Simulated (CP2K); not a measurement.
Urea monohydrate has these distinct N atoms: N1 (bonded to C and 2 H) and N3 (bonded to C and 2 H, gives 1 H bond).

```xyz
11

N     0.3931    1.1327    1.6774
C     0.1159    0.4897    0.4835
N     0.6626   -0.7636    0.3405
O    -0.5917    1.0275   -0.3876
O    -0.9448   -1.1069   -2.0698
H     1.2402    0.8888    2.1817
H     0.1669    2.1219    1.6703
H     0.8981   -1.2862    1.1769
H     0.3033   -1.3044   -0.4472
H    -0.9643   -0.2062   -1.6540
H    -1.2793   -0.9933   -2.9717
```

Their partial N K spectra (CP2K XAS_TDP, all-electron GAPW, PBEh(45%), aug-cc-pVDZ, TDA, GW2X-corrected core level, no relativity) are given in random order, each times the number of alike atoms.

Gaussian full width 0.5 eV, oscillator strength per eV, alike atoms added, rows of zeros left out:

```csv
E (eV),curve 1,curve 2
403.25,0.001,0.000
403.50,0.008,0.003
403.75,0.026,0.013
404.00,0.035,0.016
404.25,0.024,0.016
404.50,0.005,0.031
404.75,0.001,0.045
405.00,0.006,0.046
405.25,0.028,0.015
405.50,0.032,0.005
405.75,0.012,0.011
406.00,0.013,0.011
406.25,0.016,0.013
406.50,0.016,0.021
406.75,0.017,0.022
407.00,0.020,0.021
407.25,0.018,0.012
407.50,0.023,0.009
407.75,0.031,0.021
408.00,0.029,0.023
408.25,0.014,0.012
408.50,0.005,0.004
408.75,0.003,0.005
409.00,0.005,0.009
409.25,0.008,0.008
409.50,0.006,0.013
409.75,0.003,0.018
410.00,0.012,0.014
410.25,0.036,0.011
410.50,0.031,0.010
410.75,0.009,0.014
```

Question: Which curve belongs to which atom?

Curve 1: N3 (bonded to C and 2 H, gives 1 H bond), leading line at 403.79 eV (f = 0.011 an atom), ionisation energy 406.64 eV, term value 2.85 eV. Curve 2: N1 (bonded to C and 2 H), leading line at 404.50 eV (f = 0.013 an atom), ionisation energy 406.93 eV, term value 2.43 eV. The leading line of an atom is its first one with 35 % of the strongest within 2.5 eV of its lowest line over the strength cut. A line lies at the core ionisation energy, which rises as an atom loses charge to its neighbours or to a π system, less the term value, which is large for a low π* or σ* orbital with weight on that atom.

Run time: 25 s on 2 threads of Arm Neoverse V1, shared host (CP2K, core-level spectrum, PBEh(45%), all-electron, CH6N2O2, 11 atoms, basis aug-cc-pVDZ).

[Banner, clock and machine lines of the logs are left out without a mark of their own.]

[Logs are printed without paths, hosts, clocks, repeated set-up lines and the standing remarks that a program may print on its own settings, such as how far it seeks lower states.]

[Hosts, paths, dates, database ids (printed as entryN), source tags and the programs' standing remarks are cut or masked in the printed files.]
